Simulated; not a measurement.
## KLiF3 (built on the sites of a database entry of KAgF3): heat capacity C_V against temperature, fitted and tested on a withheld row

System: KLiF3 (built on the sites of a database entry of KAgF3), 1 K, 1 Li and 3 F in the cell, space group Cmmm. Cell as run: a = 3.819, b = 3.819, c = 3.823 Å, angles 90.0, 90.0, 92.7°, 5 atoms. From the study “KLiF3 (built on the sites of a database entry of KAgF3): from the cell to its phonons”.

Method: DFT LDA, scalar-relativistic, plane waves, PAW. Settings shared by all rows: cutoff 420 eV, 12×12×12 k-mesh, 2×2×2 q-mesh, Methfessel-Paxton occupations, smearing width 0.2 eV. The q mesh stands for a supercell only 7.6 Å across, so branches between the solved wavevectors are rough. The phonon runs are without spin polarisation, although the cell has an odd electron count. The starting cell was built on a prototype and not taken from a measurement, so the phase need not exist. These are harmonic frequencies at zero temperature: anharmonic shifts, linewidths and thermal expansion are left out.

Harmonic thermodynamic functions per atom, from the density of states. Interpolated from a 2×2×2 q mesh, rough between the solved points.

Results; the value marked ? is withheld:

```csv
temperature (K),heat capacity C_V (J/mol-atom/K)
0,0.00
50,4.55
100,12.55
200,19.83
300,22.34
400,?
500,23.93
600,24.23
700,24.41
800,24.53
900,24.62
1000,24.68
```

Q: Choose a law, fit it, and give the withheld heat capacity C_V (temperature = 400 K).

**Law.** At high temperature the harmonic heat capacity approaches 3R as C_V = 3R (1 − Θ²/20T² + b/T⁴), a parabola in 1/T², with Θ the second-moment Debye temperature. Only rows above 0.85 × 3R are used. In symbols, C_V = c0 + c1 w + c2 w², w = 10⁴/T², with heat capacity C_V in J/mol-atom/K.

**Fit.** Least squares on 7 rows gives c0 = 24.9379, c1 = -26.2566 and c2 = 25.8878.

```
temperature (K)         w  computed     fit  computed − fit
            300   0.11111     22.34  22.340           0.000
            500      0.04     23.93  23.929           0.001
            600  0.027778     24.23  24.229           0.001
            700  0.020408     24.41  24.413          -0.003
            800  0.015625     24.53  24.534          -0.004
            900  0.012346     24.62  24.618           0.002
           1000      0.01     24.68  24.678           0.002
```

The intercept, 24.94, stands against 3R = 24.94 J/(mol K). From the linear term, Θ = √(−20 × 10⁴ c1 / c0) = 459 K.

**Prediction.** At temperature = 400 K, w = 0.0625, so the law predicts 23.398 J/mol-atom/K. The computed value is 23.40 J/mol-atom/K, within one unit of its last digit of the prediction. The row lies between fitted rows, so this is an interpolation. The miss is of the size of the rounding of the printed values.

Measured cost: 4.3 min on 8 threads of Intel Xeon 6975P-C (Granite Rapids), shared host (DFPT phonons, LDA, KLiF3, 5 atoms, k-mesh 12×12×12, cutoff 420 eV, q-mesh 2×2×2).

[Logs are printed without paths, hosts, clocks, repeated set-up lines and the standing remarks that a program may print on its own settings, such as how far it seeks lower states.]

[Hosts, paths, dates, database ids (printed as entryN), source tags and the programs' standing remarks are cut or masked in the printed files.]
